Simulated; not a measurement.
# Interface layers in Mg/MoSe2/Mg, part 3 of 7

What does a monolayer at the interface do to tunnelling in Mg/MoSe2/Mg? Both electrodes are Mg hcp(0001); the barrier is MoSe2 2H layers (two layers in the relaxed core). In the first transport cell, after relaxation, the nearest pair of electrode and barrier is Mg–Se at 2.71 Å, along the normal, at the lower face and Mg–Se at 2.70 Å, along the normal, at the upper one. Added layers are forced onto the same net, whatever their own spacing. All share a net of side 3.3 Å, which strains the lower electrode by +3.5 % and the barrier by +0.0 %, against typed lattice constants near PBE's. The first steps treat the bulk electrodes alone.

PBE+D3(BJ) DFT, plane waves, PAW files (the session's first sound run).

So far. Step 3 (Relaxation, 14 atoms): The largest force component on a free atom ends at 0.0027 eV/Å. At one or more of this run's solves the program warned of density in the dipole ramp over its bound, where dipole, forces and levels can be off.

### Step 4. T(E) of the junction, inserted clean, atomic planes in the barrier 6

This step: PBE DFT, plane waves, PAW files; ballistic transmission by layer matching between semi-infinite leads.

System of this step: Mg/MoSe2/Mg. The cell holds 28 atoms: 22 Mg, 4 Se and 2 Mo. Cell: a = 3.300 Å, b = 3.300 Å, c = 78.593 Å, α = 90.0°, β = 90.0°, γ = 120.0°. Regions: left electrode, 11 atoms (11 Mg); barrier, 6 atoms (4 Se and 2 Mo); right electrode, 11 atoms (11 Mg). Vacuum lies along c.

The relaxed core is set between ideal electrode layers (this cell holds 6 atomic planes between the electrodes; where that differs from the relaxed slab, whole periods were copied in or cut out without a new relaxation), which the solver continues as semi-infinite leads. A wide energy window on a coarse mesh (12×12) shows where the Fermi level lies against the barrier's bands; the projected density of states shows how far the metals' states reach in.

input.yaml reads:

```yaml
crystal:
  lattice:
    - [3.3, 0.0, 0.0]
    - [-1.65, 2.8578838325, 0.0]
    - [0.0, 0.0, 78.5932204003]
  atoms:
    - { symbol: Mg, position: [0.0, 0.0, 0.0890662065] }
    - { symbol: Mg, position: [0.33333333, 0.66666667, 0.1206094428] }
    - { symbol: Mg, position: [0.0, 0.0, 0.1521526792] }
    - { symbol: Mg, position: [0.33333333, 0.66666667, 0.1836959155] }
    - { symbol: Mg, position: [0.0, 0.0, 0.2152391518] }
    - { symbol: Mg, position: [0.33333333, 0.66666667, 0.2467823881] }
    - { symbol: Mg, position: [0.0, 0.0, 0.2783256244] }
    - { symbol: Mg, position: [0.33333333, 0.66666667, 0.3098688607] }
    - { symbol: Mg, position: [0.0, 0.0, 0.3414120971] }
    - { symbol: Mg, position: [0.33333333, 0.66666667, 0.3729553334] }
    - { symbol: Mg, position: [0.0, 0.0, 0.4039088318] }
    - { symbol: Se, position: [0.0, 0.0, 0.4383532488] }
    - { symbol: Mo, position: [0.66666667, 0.33333333, 0.4597057372] }
    - { symbol: Se, position: [0.0, 0.0, 0.4809500142] }
    - { symbol: Se, position: [0.66666667, 0.33333333, 0.5191124985] }
    - { symbol: Mo, position: [0.0, 0.0, 0.5403513115] }
    - { symbol: Se, position: [0.66666667, 0.33333333, 0.5617172876] }
    - { symbol: Mg, position: [0.66666667, 0.33333333, 0.5961237279] }
    - { symbol: Mg, position: [0.0, 0.0, 0.6270446666] }
    - { symbol: Mg, position: [0.66666667, 0.33333333, 0.6585879029] }
    - { symbol: Mg, position: [0.0, 0.0, 0.6901311393] }
    - { symbol: Mg, position: [0.66666667, 0.33333333, 0.7216743756] }
    - { symbol: Mg, position: [0.0, 0.0, 0.7532176119] }
    - { symbol: Mg, position: [0.66666667, 0.33333333, 0.7847608482] }
    - { symbol: Mg, position: [0.0, 0.0, 0.8163040845] }
    - { symbol: Mg, position: [0.66666667, 0.33333333, 0.8478473208] }
    - { symbol: Mg, position: [0.0, 0.0, 0.8793905572] }
    - { symbol: Mg, position: [0.66666667, 0.33333333, 0.9109337935] }
kpoints:
  mp_grid: { grid: [12, 12, 1] }
scf:
  occupations: { method: fermi_dirac, width: 0.1 }
  max_iter: 150
hamiltonian:
  xc: pbe
output:
  transmission:
    kmesh: [12, 12]
    e_range: [-3, 3]
    de: 0.1
    leads: [[4, 6], [22, 24]]
  dos: { projected: true, e_range: [-6, 5], de: 0.05 }
  write_potential: true
  write_density: true
  volumetric_format: npy
```

Command:

```console
$ dft run input.yaml --threads 4 --pin off --max-ram 10240MiB --backend cpu --events-out ev --progress --plain --runs-dir out
```

Numbers of over 12 decimals in the logs are rounded to 6 here.

What it wrote:

```text
[...]
Crystal: 28 atoms, lattice volume = 741.214 Å³
Basis set: ecut = 420 eV, 14747 PW (Γ)
Bands: 188, of which v1, the nominal top of the filled ones, is band 156 counted from 1 (155 counted from 0)
Symmetry: 6 space group operations
[...]
k-points: 19 of 144 (time reversal used)
[...]
SCF iter   1: F=—  HF=-74115.062002 eV  |F-HF|=—  |Δ(HF+E_count)|=         —  Δρ=4.15e-3  dr2=1.73e1  ethr=1.77e-3  ⟨swp⟩=8.0  Hψ=15256  notcnv=0  defer=55
[...]
SCF iter   9: F=-74114.917708 eV  HF=-74114.917708 eV  |F-HF|=4.63e-8  |Δ(HF+E_count)|=   1.34e-8  Δρ=1.74e-6  dr2=6.36e-8  ethr=3.21e-11  ⟨swp⟩=10.6  Hψ=15172  notcnv=0
SCF 1 converged in 9 iterations: F = -74114.917708 eV  dr2 = 6.36e-8
[...]
transmission: 143 of 1387 steps passed
transmission: 281 of 1387 steps passed
[...]
transmission: 1387 of 1387 steps passed
WARN: The output density's exchange-correlation potential varies sharply where the density is thin. Do not read a vacuum level from v_tot or v_xc, or from such a field of the output density. On a cell that repeats whose density bears no net charge and no dipole along the vacuum's axis use v_es (v_loc + v_h of the components); under efield.dipole_correction with no amplitude use v_es + v_field, which holds any externa [...]
SCF converged after 9 iterations
Free energy (F): -74114.917708 eV
[...]
Internal energy: -74114.555491 eV  (E = F + TS)
E sigma→0 (E₀):  -74114.736600 eV
Entropy (-TS):   -0.362217 eV (-12.936 meV/atom)
Fermi energy:    5.469810 eV
[...]
--- Band table (eV; the first three rows and the last of 19) ---
  k-point 0: bands = [... 152 lower, 3.5963, 4.2379, 4.2606, 4.6078, 5.1872, 5.1879, 6.1533, 6.1561, ... 28 higher]
  k-point 1: bands = [... 152 lower, 3.6567, 4.3537, 4.3679, 4.5036, 5.2495, 5.2530, 6.1955, 6.2053, ... 28 higher]
  k-point 2: bands = [... 152 lower, 3.8264, 4.0566, 4.6785, 4.6844, 5.3413, 5.3831, 6.1833, 6.2379, ... 28 higher]
  k-point 18: bands = [... 152 lower, 5.1507, 5.1525, 5.2181, 5.2249, 5.3336, 5.3469, 5.3925, 5.3935, ... 28 higher]
--- Transmission ---
  basis      : 85 plane waves across, 73 finite elements along
  points     : 19, standing for a mesh of 12 x 12
  energies   : 61 from -3.000000 to 3.000000 eV about the Fermi level, 0.100000 eV apart; the leads are filled to 0.000000 eV, and channels, transmission and decay are at 0.000000 eV
  crystal 0  : Mg2, at the sites [4, 6], period 4.9582 Å, over 24.79 Å; its Hamiltonian steps by up to 42.7 meV: too much for a lead, lay more layers or, if its atoms are ordered, name the step of that order
    offset         : up to 0.0000 Å between an atom of the period and one for which it stands
    channels       : 9.236111e-1 a spin
    conductance    : none, the energies end too early or step too widely for 300 K: set another output.transmission.e_range or a lower de, or, where they end at an eighth of basis.ecutwfc, a higher one
    slowest decay  : 0.0334 /Å at (0.2500, 0.0000)
[...]
channels       : 9.236111e-1 a spin
[...]
slowest decay  : 0.0333 /Å at (0.2500, 0.0000)
  junction   : crystal 0 to crystal 1, 18.85 to 56.18 Å
    transmission   : 6.964495e-2 a spin
[...]
```

Elapsed: 2.8 min, on 4 threads of Arm Neoverse V2, shared host; peak memory 4.5 GiB.

This step gave:

```yaml
free_energy: -74114.9177 eV
fermi_energy: 5.470 eV
level_to_which_the_leads_are_filled: 0 eV from the Fermi level
transmission_at_the_fermi_level_a_spin_zone_mean: 0.06964
channels_of_the_lower_lead: 0.9236
channels_of_the_upper_lead: 0.9236
potential_step_in_the_lower_lead: 42.7 meV
potential_step_in_the_upper_lead: 7.2 meV
```

One spin. Table of transmission, zone mean by energy, zero at the Fermi level:

energy (eV), transmission, zone mean and a bar:
```
    -3.00      0.209 #############
    -2.70      0.098 ######
    -2.40      0.062 ####
    -2.10      0.176 ###########
    -1.90      0.165 ##########
    -1.60      0.143 #########
    -1.30      0.007 
    -1.00      0.001 
    -0.70      0.002 
    -0.40      0.006 
    -0.10      0.031 ##
     0.00      0.070 ####
     0.10      0.130 ########
     0.40      0.255 ###############
     0.70      0.442 ###########################
     1.00      0.427 ##########################
     1.30      0.290 #################
     1.60      0.201 ############
     1.80      0.289 #################
     1.90      0.206 ############
     2.00      0.281 #################
     2.10      0.216 #############
     2.40      0.496 ##############################
     2.70      0.442 ###########################
     3.00      0.236 ##############
```

One spin. Table of open channels, zone mean by energy, zero at the Fermi level:

```csv
energy (eV),lower lead,upper lead
-3.00,0.757,0.757
-2.70,0.757,0.757
-2.40,0.840,0.840
-2.10,0.965,0.965
-1.90,1.05,1.05
-1.60,1.05,1.05
-1.30,1.13,1.13
-1.00,1.04,1.04
-0.70,0.875,0.875
-0.40,0.924,0.924
-0.10,0.799,0.799
0.00,0.924,0.924
0.10,0.896,0.896
0.40,1.10,1.10
0.70,1.35,1.35
1.00,1.35,1.35
1.30,1.30,1.30
1.60,1.38,1.38
1.90,1.34,1.34
2.10,1.42,1.42
2.40,1.47,1.47
2.70,1.42,1.42
3.00,1.57,1.57
```

Transmission over k1 and k2. At 0.0000 eV from the Fermi level; zeros and values more than six decades under the largest are shown at that floor.

log10 of the mean of each cell; the least values stand at a floor. Values, 12 rows by 12 columns:
```
-3.4 -3.4 -1.6 -0.6 -0.6 -1.6 -3.4 -3.4 -3.5 -6.1 -6.1 -3.5
-6.1 -1.6 -1.8 -0.8 -0.1 -0.8 -1.8 -1.6 -6.1 -6.1 -1.6 -6.1
-1.5 -0.6 -0.8 -6.1 -6.1 -6.1 -6.1 -0.8 -0.6 -1.5 -6.1 -6.1
-6.1 -0.6 -0.1 -6.1 -3.1 -2.5 -3.1 -6.1 -0.1 -0.6 -6.1 -3.5
-3.4 -1.6 -0.8 -6.1 -2.5 -3.6 -3.6 -2.5 -6.1 -0.8 -1.6 -3.4
-3.2 -3.4 -1.8 -6.1 -3.1 -3.6 -6.1 -3.6 -3.1 -6.1 -1.8 -3.4
-3.4 -3.4 -1.6 -0.8 -6.1 -2.5 -3.6 -3.6 -2.5 -6.1 -0.8 -1.6
-6.1 -3.5 -6.1 -0.6 -0.1 -6.1 -3.1 -2.5 -3.1 -6.1 -0.1 -0.6
-1.5 -6.1 -6.1 -1.5 -0.6 -0.8 -6.1 -6.1 -6.1 -6.1 -0.8 -0.6
-6.1 -6.1 -1.6 -6.1 -6.1 -1.6 -1.8 -0.8 -0.1 -0.8 -1.8 -1.6
-3.4 -3.5 -6.1 -6.1 -3.5 -3.4 -3.4 -1.6 -0.6 -0.6 -1.6 -3.4
-3.2 -3.4 -6.1 -1.5 -6.1 -3.4 -3.2 -3.4 -6.1 -1.5 -6.1 -3.4
```
Columns: k1 (b1) from -0.5 to 0.417; rows upwards: k2 (b2) from -0.5 to 0.417.

Open channels of the lower lead over k1 and k2. At 0.0000 eV from the Fermi level.

Ten even steps from '_' (0.00) to '@' (3.00):
```
****--------******____**
__--------------____@@__
------________------____
__----__------__----__**
**----__--------__----**
****--__----------__--**
****----__--------__----
__**__----__------__----
--____------________----
____@@____--------------
****____******--------**
****__--__******__--__**
```
Columns: k1 (b1) from -0.5 to 0.417; rows upwards: k2 (b2) from -0.5 to 0.417.

Projected DOS an atom over height of the atomic layer and energy from the Fermi level. Layers: Mg Mg Mg Mg Mg Mg Mg Mg Mg Mg Mg Se Mo Se Se Mo Se Mg Mg Mg Mg Mg Mg Mg Mg Mg Mg Mg; projections on atoms miss part of the total, and the computed bands can run out at the top of the range; a column is the mean of 2 neighbouring layers, the last of those left over.

Ten even steps from '0' (0.00 states/eV) to '9' (1.54 states/eV), each cell a mean:
```
00000000000000
00000000000000
00000000000000
00000000000000
00000123100000
00000155100000
00000166100000
00000298200000
10000299200001
00000122100000
00000011000000
11111000010111
11111122111111
11111277211111
21121255212112
21211366311212
11111366311111
11111355311111
11111355311111
11111233211111
11111455411111
01111233211110
```
Columns: height of the atomic layer (Å) from 8.24 to 70.3 (not evenly spaced); rows upwards: energy from the Fermi level (eV) from -6 to 5.

At the Fermi level the transmission is 0.070, as a zone mean for one spin on this coarse mesh. At the Fermi level the layers of this cell's barrier hold from 0.095 to 0.54 states an eV and atom: none is empty there, through tails of the electrodes' states or through bands of its own. In the worse lead the potential repeats within 43 meV, which the program flags as too much for a lead, so G carries that doubt.

### Step 5. Conductance, inserted clean, atomic planes in the barrier 6

The conductance needs T(E) within ten thermal energies of the Fermi level, on steps under 1.5 kT, and a finer mesh (30×30), since the current can rest on few wavevectors.

input.yaml, as its differences from that of step 4:

```diff
@@ -43,9 +43,5 @@
   transmission:
-    kmesh: [12, 12]
-    e_range: [-3, 3]
-    de: 0.1
+    kmesh: [30, 30]
+    e_range: [-0.26, 0.27]
+    de: 0.0375
     leads: [[4, 6], [22, 24]]
-  dos: { projected: true, e_range: [-6, 5], de: 0.05 }
-  write_potential: true
-  write_density: true
-  volumetric_format: npy
```

What it wrote:

```text
[...]
Crystal: 28 atoms, lattice volume = 741.214 Å³
Basis set: ecut = 420 eV, 14747 PW (Γ)
Bands: 188, of which v1, the nominal top of the filled ones, is band 156 counted from 1 (155 counted from 0)
Symmetry: 6 space group operations
[...]
k-points: 19 of 144 (time reversal used)
[...]
SCF iter   1: F=—  HF=-74115.062002 eV  |F-HF|=—  |Δ(HF+E_count)|=         —  Δρ=4.15e-3  dr2=1.73e1  ethr=1.77e-3  ⟨swp⟩=8.0  Hψ=15256  notcnv=0  defer=55
[...]
SCF iter   9: F=-74114.917708 eV  HF=-74114.917708 eV  |F-HF|=4.63e-8  |Δ(HF+E_count)|=   1.34e-8  Δρ=1.74e-6  dr2=6.36e-8  ethr=3.21e-11  ⟨swp⟩=10.6  Hψ=15172  notcnv=0
SCF 1 converged in 9 iterations: F = -74114.917708 eV  dr2 = 6.36e-8
[...]
transmission: 635 of 6279 steps passed
transmission: 1256 of 6279 steps passed
[...]
transmission: 6279 of 6279 steps passed
SCF converged after 9 iterations
Free energy (F): -74114.917708 eV
[...]
Internal energy: -74114.555491 eV  (E = F + TS)
E sigma→0 (E₀):  -74114.736600 eV
Entropy (-TS):   -0.362217 eV (-12.936 meV/atom)
Fermi energy:    5.469810 eV
[...]
--- Band table (eV; the first three rows and the last of 19) ---
  k-point 0: bands = [... 152 lower, 3.5963, 4.2379, 4.2606, 4.6078, 5.1872, 5.1879, 6.1533, 6.1561, ... 28 higher]
  k-point 1: bands = [... 152 lower, 3.6567, 4.3537, 4.3679, 4.5036, 5.2495, 5.2530, 6.1955, 6.2053, ... 28 higher]
  k-point 2: bands = [... 152 lower, 3.8264, 4.0566, 4.6785, 4.6844, 5.3413, 5.3831, 6.1833, 6.2379, ... 28 higher]
  k-point 18: bands = [... 152 lower, 5.1507, 5.1525, 5.2181, 5.2249, 5.3336, 5.3469, 5.3925, 5.3935, ... 28 higher]
--- Transmission ---
  basis      : 85 plane waves across, 69 finite elements along
  points     : 91, standing for a mesh of 30 x 30
  filling    : by the input's occupations and mesh, since the crystals that have channels conduct as metals do. If one of these is a semiconductor, that mesh has misplaced its level
[...]
filled         : 22.7 meV under the level at which it is neutral
    channels       : 9.144444e-1 a spin
    conductance    : 7.2833e14 S/m² at 300 K; may be off by some 0.0 % by where its bands' edges are placed, 8.3 % from the k-mesh, 0.7 % from the distance to neutral
    slowest decay  : 0.0117 /Å at (0.2667, 0.0000)
[...]
filled         : 22.4 meV under the level at which it is neutral
    channels       : 9.144444e-1 a spin
[...]
slowest decay  : 0.0116 /Å at (0.2667, 0.0000)
  junction   : crystal 0 to crystal 1, 18.85 to 56.18 Å
    transmission   : 6.271052e-2 a spin
    conductance    : 5.0476e13 S/m² at 300 K (5.5461e13 on every other point, 4.9660e13 on every other energy)
    error estimate : 1.6 % from the energy spacing and 8.0 % from band edges of the leads and from resonances (wavevectors taken as independent; lower de), 14.3 % from the k-mesh, 39.8 % from the steps of its leads' Hamiltonians or their offsets (lay more layers), 14.6 % from the distance to neutral
    resistance     : 1.8439e-2 Ω µm² beyond half of each lead's own
```

It took 3.5 min on 4 threads; peak memory 3.8 GiB.

Numbers from this step:

```
transmission at the Fermi level (a spin, zone mean) : 0.06271
channels of the lower lead                          : 0.9144
channels of the upper lead                          : 0.9144
ballistic conductance of the lower lead             : 7.28e14 S/m²
ballistic conductance of the upper lead             : 7.29e14 S/m²
junction conductance                                : 5.05e13 S/m²
error estimates by source, in the log's order       : 1.6, 8, 14.3, 39.8, 14.6 %
resistance-area product beyond the leads            : 0.01844 Ω um²
```

One spin. Transmission, zone mean against energy, zero at the Fermi level:

```csv
energy (eV),"transmission, zone mean"
-0.260,0.0110
-0.223,0.0136
-0.185,0.0171
-0.147,0.0217
-0.110,0.0280
-0.072,0.0355
-0.035,0.0454
0.003,0.0627
0.040,0.0752
0.077,0.0990
0.115,0.111
0.152,0.126
0.190,0.135
0.228,0.145
0.265,0.148
```

One spin. The open channels, zone mean, lower lead = upper lead by energy, zero at the Fermi level:

```
energy (eV)  open channels, zone mean, lower lead = upper lead
     -0.260                                              0.754
     -0.223                                              0.821
     -0.185                                              0.848
     -0.147                                              0.861
     -0.110                                              0.861
     -0.072                                              0.861
     -0.035                                              0.861
      0.003                                              0.914
      0.040                                              0.908
      0.077                                              0.903
      0.115                                              0.903
      0.152                                              0.903
      0.190                                              0.943
      0.228                                              0.937
      0.265                                              0.937
```

Transmission over k1 and k2. At 0.0025 eV from the Fermi level; zeros and values more than six decades under the largest are shown at that floor.

log10 of the mean of each cell; the least values stand at a floor. Values, 12 rows by 16 columns:
```
-3.3 -3.3 -2.1 -1.2 -0.7 -0.8 -1.4 -2.7 -3.3 -3.4 -3.5 -2.9 -2.1 -2.5 -3.6 -3.5
-3.6 -1.9 -2.0 -1.2 -0.5 -0.2 -0.5 -1.4 -2.1 -1.9 -2.6 -4.3 -1.4 -0.9 -1.4 -3.9
-1.3 -0.8 -0.8 -1.2 -1.6 -6.1 -2.6 -1.5 -1.6 -1.0 -0.8 -1.1 -1.7 -1.2 -1.4 -2.0
-1.4 -0.6 -0.3 -0.9 -6.1 -3.4 -2.9 -2.9 -3.7 -1.5 -0.4 -0.4 -0.9 -2.0 -3.8 -2.9
-3.5 -1.2 -0.6 -1.1 -6.1 -2.7 -2.8 -3.1 -2.8 -2.9 -4.0 -0.7 -0.7 -1.5 -3.4 -3.5
-3.2 -2.8 -1.6 -1.4 -6.1 -2.8 -3.0 -4.5 -4.3 -3.0 -2.8 -2.3 -1.4 -1.6 -2.9 -3.3
-3.3 -3.3 -2.1 -1.3 -1.1 -3.7 -2.8 -3.0 -3.9 -3.6 -2.7 -3.2 -1.9 -1.0 -1.5 -2.3
-3.5 -3.5 -2.5 -1.1 -0.5 -0.5 -4.3 -2.9 -2.7 -2.7 -2.6 -3.3 -6.1 -0.4 -0.5 -1.3
-1.7 -2.9 -5.1 -1.7 -0.9 -0.4 -0.6 -1.5 -6.1 -6.1 -6.1 -6.1 -2.0 -0.6 -0.4 -0.9
-1.9 -2.3 -0.9 -1.1 -1.9 -1.4 -1.2 -1.4 -1.5 -1.0 -0.6 -0.6 -1.1 -1.3 -1.2 -1.3
-3.4 -3.8 -1.5 -1.1 -3.4 -3.6 -3.5 -3.5 -2.4 -1.3 -0.5 -0.4 -0.7 -1.5 -2.9 -3.5
-3.3 -3.4 -3.6 -1.9 -1.8 -2.5 -3.4 -3.3 -3.3 -2.4 -1.6 -1.1 -1.1 -1.7 -3.4 -3.3
```
Columns: k1 (b1) from -0.5 to 0.467; rows upwards: k2 (b2) from -0.5 to 0.467.

G = 5.0e13 S/m² (1/G = 0.0198 Ω µm²). The largest error estimate is 40 %, from the leads' potential steps. In the worse lead the potential repeats within 43 meV, which the program flags as too much for a lead, so G carries that doubt. By hand, Landauer's formula with T at one energy: G = (e²/h) ΣT / A = 3.874e-5 S × 0.125 / 9.431 Å² = 5.2e13 S/m², with T summed over both spins. The printed value averages T over the Fermi window and is 0.98 times this.

[end of part 3 of 7]

[Logs are printed without paths, hosts, clocks, repeated set-up lines and the standing remarks that a program may print on its own settings, such as how far it seeks lower states.]

[Hosts, paths, dates, database ids (printed as entryN), source tags and the programs' standing remarks are cut or masked in the printed files.]
